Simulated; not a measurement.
## Residual resistivity of an alloy: Au(111) with 4 layers of random Au-Nb, 2x2

Aim: the residual resistivity of a random alloy, from Au(111) with 4 layers of random Au-Nb, 2x2 and longer regions.

Program: an electronic-structure code. Level of theory: plane-wave DFT, PBE, PAW files; ballistic transport by layer matching (Landauer), zero bias; PAW set soft_1. Results are calculated unless marked as measured.

### Step 1. The starting structure

The cell holds 40 atoms: 28 Au and 12 Nb. Its edges and angles: a = 5.768 Å, b = 5.768 Å, c = 23.605 Å, α = 93.5°, β = 86.5°, γ = 120.0°. It derives from Au. Regions: lead, 24 atoms (24 Au); scattering region, 16 atoms (12 Nb and 4 Au). The structure is stacked along c, and the current runs across the ab planes.

### Step 2. With 4 alloy layers

In 4 layers a share of 0.75 of the sites is given to Nb at random. The layers about the cell's end stay perfect and serve as the lead. Disorder leaves little or no symmetry, which makes such runs dear. Energies from -0.05 to 0.05 eV in steps of 0.05 eV are too few for the program's thermal sum, so it prints no conductance; for a metal the transmission near the Fermi level serves, at a fraction of the cost.

input.yaml reads:

```yaml
crystal:
  lattice:
    - [5.7675164607, 0.0, 0.0]
    - [-2.8837582304, 4.9948157718, 0.0]
    - [1.4418791152, -0.8324692953, 23.5457873532]
  atoms:
    - { symbol: Au, position: [0.9916666667, 0.0083333333, 0.05] }
    - { symbol: Au, position: [0.9916666667, 0.5083333333, 0.05] }
    - { symbol: Au, position: [0.4916666667, 0.0083333333, 0.05] }
    - { symbol: Au, position: [0.4916666667, 0.5083333333, 0.05] }
    - { symbol: Au, position: [0.1416666667, 0.3583333333, 0.15] }
    - { symbol: Au, position: [0.1416666667, 0.8583333333, 0.15] }
    - { symbol: Au, position: [0.6416666667, 0.3583333333, 0.15] }
    - { symbol: Au, position: [0.6416666667, 0.8583333333, 0.15] }
    - { symbol: Au, position: [0.2916666667, 0.2083333333, 0.25] }
    - { symbol: Au, position: [0.2916666667, 0.7083333333, 0.25] }
    - { symbol: Au, position: [0.7916666667, 0.2083333333, 0.25] }
    - { symbol: Au, position: [0.7916666667, 0.7083333333, 0.25] }
    - { symbol: Nb, position: [0.9416666667, 0.0583333333, 0.35] }
    - { symbol: Au, position: [0.9416666667, 0.5583333333, 0.35] }
    - { symbol: Nb, position: [0.4416666667, 0.0583333333, 0.35] }
    - { symbol: Nb, position: [0.4416666667, 0.5583333333, 0.35] }
    - { symbol: Nb, position: [0.0916666667, 0.4083333333, 0.45] }
    - { symbol: Au, position: [0.0916666667, 0.9083333333, 0.45] }
    - { symbol: Nb, position: [0.5916666667, 0.4083333333, 0.45] }
    - { symbol: Nb, position: [0.5916666667, 0.9083333333, 0.45] }
    - { symbol: Nb, position: [0.2416666667, 0.2583333333, 0.55] }
    - { symbol: Nb, position: [0.2416666667, 0.7583333333, 0.55] }
    - { symbol: Au, position: [0.7416666667, 0.2583333333, 0.55] }
    - { symbol: Nb, position: [0.7416666667, 0.7583333333, 0.55] }
    - { symbol: Nb, position: [0.8916666667, 0.1083333333, 0.65] }
    - { symbol: Nb, position: [0.8916666667, 0.6083333333, 0.65] }
    - { symbol: Au, position: [0.3916666667, 0.1083333333, 0.65] }
    - { symbol: Nb, position: [0.3916666667, 0.6083333333, 0.65] }
    - { symbol: Au, position: [0.0416666667, 0.4583333333, 0.75] }
    - { symbol: Au, position: [0.0416666667, 0.9583333333, 0.75] }
    - { symbol: Au, position: [0.5416666667, 0.4583333333, 0.75] }
    - { symbol: Au, position: [0.5416666667, 0.9583333333, 0.75] }
    - { symbol: Au, position: [0.1916666667, 0.3083333333, 0.85] }
    - { symbol: Au, position: [0.1916666667, 0.8083333333, 0.85] }
    - { symbol: Au, position: [0.6916666667, 0.3083333333, 0.85] }
    - { symbol: Au, position: [0.6916666667, 0.8083333333, 0.85] }
    - { symbol: Au, position: [0.8416666667, 0.1583333333, 0.95] }
    - { symbol: Au, position: [0.8416666667, 0.6583333333, 0.95] }
    - { symbol: Au, position: [0.3416666667, 0.1583333333, 0.95] }
    - { symbol: Au, position: [0.3416666667, 0.6583333333, 0.95] }
kpoints:
  mp_grid: { grid: [5, 5, 1] }
hamiltonian:
  xc: pbe
  pseudopotentials: { kind: paw, paw: { folder: soft_1 } }
scf:
  occupations: { method: fermi_dirac, width: 0.1 }
output:
  transmission:
    leads: [[0, 4]]
    kmesh: [10, 10]
    e_range: [-0.05, 0.05]
    de: 0.05
  write_potential: true
  write_density: true
  volumetric_format: npy
```

The run is started by

```sh
$ dft run input.yaml --threads 4 --pin off --max-ram 15360MiB --backend cpu --events-out ev --progress --plain --runs-dir out
```

Numbers of over 12 decimals in the logs are rounded to 6 here.

Output:

```text
Engine: dft, aarch64-unknown-linux-gnu
Pseudopotentials: kind: paw
Pseudopotential: Au, paw, valence charge 19, recommended cutoff 420 eV (normal), soft_1/Au.paw
Pseudopotential: Nb, paw, valence charge 13, recommended cutoff 420 eV (normal), soft_1/Nb.paw
Functional definition: PBE
  parameter kappa = 0.804
  parameter beta = 0.066725
  exchange = pbe_x(kappa = kappa, mu = beta*pi^2/3)
  correlation = pbe_c(beta = beta)
Crystal: 40 atoms, lattice volume = 678.300 Å³
Basis set: ecut = 420 eV, 13321 PW (Γ)
Bands: 413, of which v1, the nominal top of the filled ones, is band 344 counted from 1 (343 counted from 0)
Symmetry: 2 space group operations
Space group: C2 (ITA 5), of the structure as read, at distance tolerance 8.8e-5 Å
k-points: 9 of 25 (time reversal used)
Non-local potential: Au, projectors of the file, l = 0: 3, l = 1: 2, l = 2: 2, l = 3: 1
Non-local potential: Nb, projectors of the file, l = 0: 3, l = 1: 2, l = 2: 2, l = 3: 1
PAW form: soft (Blöchl's): semilocal exchange-correlation on the pseudo side does not see the compensation charge
PAW one-centre angular grid: Au, 590 points (default); XC on 64 Gauss nodes
PAW one-centre angular grid: Nb, 590 points (default); XC on 64 Gauss nodes
Initial density: superposition of atomic densities (chi_scale 0.1, normalization cell, long waves of neutral atoms (reshape's long-wave potential 29.11 eV rms, cloud 3.00 Å wide))
Initial wavefunctions: pseudopotential atomic-orbital guess
Functional: x = pbe(κ = 0.804, μ = 0.219515), c = pbe(β = 0.066725)
SCF iter   1: F=—  HF=-423087.334292 eV  |F-HF|=—  |Δ(HF+E_count)|=         —  Δρ=3.52e-1  dr2=2.13e4  ethr=3.10e-3  ⟨swp⟩=5.9  Hψ=13046  notcnv=0  defer=44
preconditioner: auto → Kerker (q_TF=auto, 2.735 Å⁻¹)  [metal: Δε(μ)=0.007 eV  Ē_g=6.140 eV  σ=0.100 eV  W_gap=0.02  n_scr=250 (ndim 8)  ℏωp=27.4 eV  f_vac=0.000  D(μ)=55.22/eV (n_scr^D=666)]
SCF iter   2: F=—  HF=-422940.945297 eV  |F-HF|=—  |Δ(HF+E_count)|=    1.46e2  Δρ=1.75e-1  dr2=7.06e3  ethr=3.10e-3  ⟨swp⟩=3.0  Hψ=7739  notcnv=0  defer=184
SCF iter   3: F=—  HF=-422873.539529 eV  |F-HF|=—  |Δ(HF+E_count)|=    6.74e1  Δρ=4.58e-2  dr2=6.77e2  ethr=3.10e-3  ⟨swp⟩=3.0  Hψ=8227  notcnv=0  defer=219
SCF iter   4: F=—  HF=-422863.914481 eV  |F-HF|=—  |Δ(HF+E_count)|=    9.63e0  Δρ=2.46e-2  dr2=2.06e2  ethr=3.10e-3  ⟨swp⟩=2.0  Hψ=4534  notcnv=0  defer=276
SCF iter   5: F=—  HF=-422861.344083 eV  |F-HF|=—  |Δ(HF+E_count)|=    2.57e0  Δρ=1.23e-2  dr2=3.42e1  ethr=3.10e-3  ⟨swp⟩=2.3  Hψ=4253  notcnv=0  defer=275
SCF iter   6: F=—  HF=-422860.740598 eV  |F-HF|=—  |Δ(HF+E_count)|=   6.03e-1  Δρ=3.22e-3  dr2=2.94e-1  ethr=3.10e-3  ⟨swp⟩=1.9  Hψ=4025  notcnv=0  defer=278
SCF iter   7: F=—  HF=-422860.707814 eV  |F-HF|=—  |Δ(HF+E_count)|=   3.28e-2  Δρ=9.65e-4  dr2=1.11e-2  ethr=4.27e-5  ⟨swp⟩=2.1  Hψ=4284  notcnv=0  defer=284
SCF iter   8: F=—  HF=-422860.706525 eV  |F-HF|=—  |Δ(HF+E_count)|=   1.29e-3  Δρ=2.83e-4  dr2=8.64e-3  ethr=1.62e-6  ⟨swp⟩=2.1  Hψ=5015  notcnv=0  defer=284
SCF iter   9: F=—  HF=-422860.706340 eV  |F-HF|=—  |Δ(HF+E_count)|=   1.85e-4  Δρ=8.90e-5  dr2=2.15e-4  ethr=1.26e-6  ⟨swp⟩=1.0  Hψ=3429  notcnv=0  defer=284
SCF iter  10: F=—  HF=-422860.706302 eV  |F-HF|=—  |Δ(HF+E_count)|=   3.80e-5  Δρ=2.60e-5  dr2=1.47e-4  ethr=3.13e-8  ⟨swp⟩=2.0  Hψ=3604  notcnv=0  defer=284
SCF iter  11: F=—  HF=-422860.706304 eV  |F-HF|=—  |Δ(HF+E_count)|=   1.27e-6  Δρ=1.25e-5  dr2=2.54e-5  ethr=2.14e-8  ⟨swp⟩=1.0  Hψ=3429  notcnv=0  defer=284
SCF iter  12: F=—  HF=-422860.706659 eV  |F-HF|=—  |Δ(HF+E_count)|=   3.55e-4  Δρ=4.38e-6  dr2=2.51e-6  ethr=3.69e-9  ⟨swp⟩=1.0  Hψ=3593  notcnv=0  defer=284
SCF iter  13: F=-422860.706658 eV  HF=-422860.706659 eV  |F-HF|=5.35e-8  |Δ(HF+E_count)|=   8.04e-8  Δρ=9.55e-7  dr2=5.67e-8  ethr=1.45e-11  ⟨swp⟩=10.0  Hψ=14872  notcnv=0
SCF 1 converged in 13 iterations: F = -422860.706658 eV  dr2 = 5.67e-8
  greatest PAW one-centre occupation: 1.000 electrons in one spin orbital (limit 2), on the Au atom at site 22 (counted from 0), in its partial waves of l = 0
transmission: 183 of 1768 steps passed
transmission: 360 of 1768 steps passed
[...]
transmission: 1768 of 1768 steps passed
SCF converged after 13 iterations
Free energy (F): -422860.706658 eV
Harris-Foulkes:  -422860.706659 eV  (|F-HF|=5.35e-8)
Internal energy: -422859.845135 eV  (E = F + TS)
E sigma→0 (E₀):  -422860.275897 eV
Entropy (-TS):   -0.861523 eV (-21.538 meV/atom)
Fermi energy:    20.455388 eV
--- Per-component energies (eV) ---
  E_band       = -6482.527124
  E_kinetic    = 20686.896172
  E_local      = -79525.173561  (includes V_loc(G=0)·N_el)
  E_nonlocal   = 3864.925052
  E_hartree    = 35368.710577
  E_xc         = -8040.110122
  E_vxc        = -9760.807604  (∫ρ·V_xc dr)
  E_paw        = -309458.799377  (= ΣΔE_a)
  E_vpaw       = -12485.854311  (= ΣTr[D̂ρ^β])
  E_aug_tail   = 0.047959  (compensation charges beyond the density's cutoff)
  E_ewald      = -85756.341836
  E_smearing   = -0.861523  (= −TS)
  E_closure    = -0.000000  (closes the sum)
  Σ components = -422860.706658   (vs F -422860.706658, Δ=0.00e0)
--- Band table (eV; the first three rows and the last of 9) ---
  k-point 0: bands = [... 340 lower, 20.5571, 20.5895, 20.6119, 20.6963, 20.8087, 20.9235, 20.9381, 20.9773, ... 65 higher]
  k-point 1: bands = [... 340 lower, 20.2744, 20.3750, 20.3934, 20.4651, 20.5187, 20.6126, 20.6590, 20.7391, ... 65 higher]
  k-point 2: bands = [... 340 lower, 20.1603, 20.2199, 20.2385, 20.3501, 20.3966, 20.4233, 20.5819, 20.6331, ... 65 higher]
  k-point 8: bands = [... 340 lower, 20.1758, 20.2030, 20.2391, 20.3535, 20.4684, 20.5449, 20.5755, 20.7196, ... 65 higher]
--- Transmission ---
  basis      : 253 plane waves across, 34 finite elements along
  points     : 52, standing for a mesh of 10 x 10
  energies   : 3 from -0.050000 to 0.050000 eV about the Fermi level, 0.050000 eV apart; the leads are filled to 0.000000 eV, and channels, transmission and decay are at 0.000000 eV
  crystal 0  : Au4, at the sites [0, 4], period 2.3546 Å, over 14.13 Å; its Hamiltonian steps by up to 18.4 meV
    offset         : up to 0.0000 Å between an atom of the period and one for which it stands
    channels       : 3.210000e0 a spin
    conductance    : none, the energies end too early or step too widely for 300 K: set another output.transmission.e_range or a lower de, or, where they end at an eighth of basis.ecutwfc, a higher one
  junction   : crystal 0 to crystal 0, 0.70 to 21.89 Å
    transmission   : 1.100097e0 a spin
    conductance    : none, the energies end too early or step too widely for 300 K: set another output.transmission.e_range or a lower de, or, where they end at an eighth of basis.ecutwfc, a higher one
```

Wall time 8.4 min (4 threads of Arm Neoverse V2, shared host); peak memory 5.5 GiB; 28 min of CPU time.

This step gave:

```
free energy                                    : -422860.7067 eV
energy at zero smearing                        : -422860.2759 eV
Fermi energy                                   : 20.46 eV
cell area                                      : 28.81 Å²
transmission per spin nearest the Fermi level  : 1.100
open channels per spin nearest the Fermi level : 3.21
step of the lead's potential                   : 18.4 meV
```

Per spin. Table of transmission, zone mean by energy, zero at the Fermi level:

```tsv
energy (eV)	transmission, zone mean
-0.0500	1.11
0.0000	1.10
0.0500	1.03
```

Per spin. The open channels, zone mean, lead stays at 3.21 for energy from -0.05 to 0.05 eV.

Transmission over k1 and k2. At 0.0000 eV from the Fermi level.

Ten even steps from '_' (0.24) to '@' (2.05):
```
====--======::--==++
==--@@--==##--::--==
====--%%++@@==..::--
..====++**##%%==--::
__==##@@##++##@@##==
..::--==%%##**++====
==--::..==@@++%%--==
====--::--##==--@@--
==++==--::======--==
##======..__..======
```
Columns: k1 (b1) from -0.5 to 0.4; rows upwards: k2 (b2) from -0.5 to 0.4.

Open channels over k1 and k2. At 0.0000 eV from the Fermi level.

Ten even steps from '_' (3.00) to '@' (4.00):
```
__@@______@@________
____@@____@@________
______@@__@@________
____________________
@@@@@@@@______@@@@@@
____________________
__________@@__@@____
__________@@____@@__
__________@@______@@
@@________@@________
```
Columns: k1 (b1) from -0.5 to 0.4; rows upwards: k2 (b2) from -0.5 to 0.4.

Over the solved energies the transmission per spin lies between 1.03 and 1.11, out of 3.21 channels of the lead on average (up to 3.21).

### Step 3. With 8 alloy layers

In 8 layers a share of 0.75 of the sites is given to Nb at random. A fresh draw is used; the growth of the resistance with length is what counts.

System of this step: Au(111) with 8 layers of random Au-Nb, 2x2. The cell holds 56 atoms: 32 Au and 24 Nb. Its edges and angles: a = 5.768 Å, b = 5.768 Å, c = 33.006 Å, α = 87.5°, β = 92.5°, γ = 120.0°. It derives from Au. Regions: lead, 24 atoms (24 Au); scattering region, 32 atoms (8 Au and 24 Nb). The structure is stacked along c, and the current runs across the ab planes.

input.yaml reads:

```yaml
crystal:
  lattice:
    - [5.7675164607, 0.0, 0.0]
    - [-2.8837582304, 4.9948157718, 0.0]
    - [-1.4418791152, 0.8324692953, 32.9641022945]
  atoms:
    - { symbol: Au, position: [0.005952381, 0.994047619, 0.0357142857] }
    - { symbol: Au, position: [0.005952381, 0.494047619, 0.0357142857] }
    - { symbol: Au, position: [0.505952381, 0.994047619, 0.0357142857] }
    - { symbol: Au, position: [0.505952381, 0.494047619, 0.0357142857] }
    - { symbol: Au, position: [0.1845238095, 0.3154761905, 0.1071428571] }
    - { symbol: Au, position: [0.1845238095, 0.8154761905, 0.1071428571] }
    - { symbol: Au, position: [0.6845238095, 0.3154761905, 0.1071428571] }
    - { symbol: Au, position: [0.6845238095, 0.8154761905, 0.1071428571] }
    - { symbol: Au, position: [0.3630952381, 0.1369047619, 0.1785714286] }
    - { symbol: Au, position: [0.3630952381, 0.6369047619, 0.1785714286] }
    - { symbol: Au, position: [0.8630952381, 0.1369047619, 0.1785714286] }
    - { symbol: Au, position: [0.8630952381, 0.6369047619, 0.1785714286] }
    - { symbol: Au, position: [0.0416666667, 0.9583333333, 0.25] }
    - { symbol: Nb, position: [0.0416666667, 0.4583333333, 0.25] }
    - { symbol: Nb, position: [0.5416666667, 0.9583333333, 0.25] }
    - { symbol: Nb, position: [0.5416666667, 0.4583333333, 0.25] }
    - { symbol: Nb, position: [0.2202380952, 0.2797619048, 0.3214285714] }
    - { symbol: Nb, position: [0.2202380952, 0.7797619048, 0.3214285714] }
    - { symbol: Nb, position: [0.7202380952, 0.2797619048, 0.3214285714] }
    - { symbol: Au, position: [0.7202380952, 0.7797619048, 0.3214285714] }
    - { symbol: Nb, position: [0.3988095238, 0.1011904762, 0.3928571429] }
    - { symbol: Nb, position: [0.3988095238, 0.6011904762, 0.3928571429] }
    - { symbol: Nb, position: [0.8988095238, 0.1011904762, 0.3928571429] }
    - { symbol: Au, position: [0.8988095238, 0.6011904762, 0.3928571429] }
    - { symbol: Nb, position: [0.0773809524, 0.9226190476, 0.4642857143] }
    - { symbol: Nb, position: [0.0773809524, 0.4226190476, 0.4642857143] }
    - { symbol: Au, position: [0.5773809524, 0.9226190476, 0.4642857143] }
    - { symbol: Nb, position: [0.5773809524, 0.4226190476, 0.4642857143] }
    - { symbol: Nb, position: [0.255952381, 0.244047619, 0.5357142857] }
    - { symbol: Nb, position: [0.255952381, 0.744047619, 0.5357142857] }
    - { symbol: Nb, position: [0.755952381, 0.244047619, 0.5357142857] }
    - { symbol: Nb, position: [0.755952381, 0.744047619, 0.5357142857] }
    - { symbol: Au, position: [0.4345238095, 0.0654761905, 0.6071428571] }
    - { symbol: Nb, position: [0.4345238095, 0.5654761905, 0.6071428571] }
    - { symbol: Au, position: [0.9345238095, 0.0654761905, 0.6071428571] }
    - { symbol: Nb, position: [0.9345238095, 0.5654761905, 0.6071428571] }
    - { symbol: Nb, position: [0.1130952381, 0.8869047619, 0.6785714286] }
    - { symbol: Nb, position: [0.1130952381, 0.3869047619, 0.6785714286] }
    - { symbol: Nb, position: [0.6130952381, 0.8869047619, 0.6785714286] }
    - { symbol: Nb, position: [0.6130952381, 0.3869047619, 0.6785714286] }
    - { symbol: Nb, position: [0.2916666667, 0.2083333333, 0.75] }
    - { symbol: Nb, position: [0.2916666667, 0.7083333333, 0.75] }
    - { symbol: Au, position: [0.7916666667, 0.2083333333, 0.75] }
    - { symbol: Au, position: [0.7916666667, 0.7083333333, 0.75] }
    - { symbol: Au, position: [0.4702380952, 0.0297619048, 0.8214285714] }
    - { symbol: Au, position: [0.4702380952, 0.5297619048, 0.8214285714] }
    - { symbol: Au, position: [0.9702380952, 0.0297619048, 0.8214285714] }
    - { symbol: Au, position: [0.9702380952, 0.5297619048, 0.8214285714] }
    - { symbol: Au, position: [0.1488095238, 0.8511904762, 0.8928571429] }
    - { symbol: Au, position: [0.1488095238, 0.3511904762, 0.8928571429] }
    - { symbol: Au, position: [0.6488095238, 0.8511904762, 0.8928571429] }
    - { symbol: Au, position: [0.6488095238, 0.3511904762, 0.8928571429] }
    - { symbol: Au, position: [0.3273809524, 0.1726190476, 0.9642857143] }
    - { symbol: Au, position: [0.3273809524, 0.6726190476, 0.9642857143] }
    - { symbol: Au, position: [0.8273809524, 0.1726190476, 0.9642857143] }
    - { symbol: Au, position: [0.8273809524, 0.6726190476, 0.9642857143] }
kpoints:
  mp_grid: { grid: [5, 5, 1] }
hamiltonian:
  xc: pbe
  pseudopotentials: { kind: paw, paw: { folder: soft_1 } }
scf:
  occupations: { method: fermi_dirac, width: 0.1 }
output:
  transmission:
    leads: [[0, 4]]
    kmesh: [10, 10]
    e_range: [-0.05, 0.05]
    de: 0.05
  write_potential: true
  write_density: true
  volumetric_format: npy
```

Output:

```text
[...]
Crystal: 56 atoms, lattice volume = 949.619 Å³
Basis set: ecut = 420 eV, 18659 PW (Γ)
Bands: 552, of which v1, the nominal top of the filled ones, is band 460 counted from 1 (459 counted from 0)
Symmetry: 1 space group operations
[...]
k-points: 13 of 25 (time reversal used)
[...]
SCF iter   1: F=—  HF=-530435.623692 eV  |F-HF|=—  |Δ(HF+E_count)|=         —  Δρ=3.73e-1  dr2=4.93e4  ethr=3.10e-3  ⟨swp⟩=5.2  Hψ=24391  notcnv=0  defer=102
[...]
SCF iter  14: F=-530091.369748 eV  HF=-530091.369748 eV  |F-HF|=2.01e-8  |Δ(HF+E_count)|=   1.51e-8  Δρ=4.81e-7  dr2=2.07e-8  ethr=1.09e-11  ⟨swp⟩=9.7  Hψ=24278  notcnv=0
SCF 1 converged in 14 iterations: F = -530091.369748 eV  dr2 = 2.07e-8
[...]
transmission: 266 of 2652 steps passed
transmission: 532 of 2652 steps passed
[...]
transmission: 2652 of 2652 steps passed
SCF converged after 14 iterations
Free energy (F): -530091.369748 eV
[...]
Internal energy: -530089.922732 eV  (E = F + TS)
E sigma→0 (E₀):  -530090.646240 eV
Entropy (-TS):   -1.447016 eV (-25.840 meV/atom)
Fermi energy:    20.284796 eV
[...]
--- Band table (eV; the first three rows and the last of 13) ---
  k-point 0: bands = [... 456 lower, 20.4858, 20.4970, 20.5796, 20.6356, 20.6553, 20.7191, 20.7690, 20.7838, ... 88 higher]
  k-point 1: bands = [... 456 lower, 20.2693, 20.3078, 20.3487, 20.3919, 20.4265, 20.4678, 20.4857, 20.5237, ... 88 higher]
  k-point 2: bands = [... 456 lower, 20.0860, 20.1182, 20.1251, 20.1997, 20.2489, 20.2750, 20.3113, 20.3516, ... 88 higher]
  k-point 12: bands = [... 456 lower, 20.0465, 20.1504, 20.1686, 20.2504, 20.3216, 20.3537, 20.4067, 20.4639, ... 88 higher]
--- Transmission ---
  basis      : 253 plane waves across, 51 finite elements along
  points     : 52, standing for a mesh of 10 x 10
[...]
channels       : 3.210000e0 a spin
[...]
junction   : crystal 0 to crystal 0, 0.70 to 31.31 Å
    transmission   : 1.000666e0 a spin
[...]
```

Wall time 15 min (4 threads); peak memory 10 GiB; 59 min of CPU time.

This step gave:

```yaml
free_energy: -530091.3697 eV
energy_at_zero_smearing: -530090.6462 eV
fermi_energy: 20.28 eV
transmission_per_spin_nearest_the_fermi_level: 1.001
step_of_the_lead_s_potential: 10.2 meV
```

Per spin. Transmission, zone mean against energy, zero at the Fermi level:

```tsv
energy (eV)	transmission, zone mean
-0.0500	1.06
0.0000	1.00
0.0500	1.05
```

Over the solved energies the transmission per spin lies between 1.00 and 1.06, out of 3.21 channels of the lead on average (up to 3.21).

[end of part 1 of 2]

[Logs are printed without paths, hosts, clocks, repeated set-up lines and the standing remarks that a program may print on its own settings, such as how far it seeks lower states.]

[Hosts, paths, dates, database ids (printed as entryN), source tags and the programs' standing remarks are cut or masked in the printed files.]
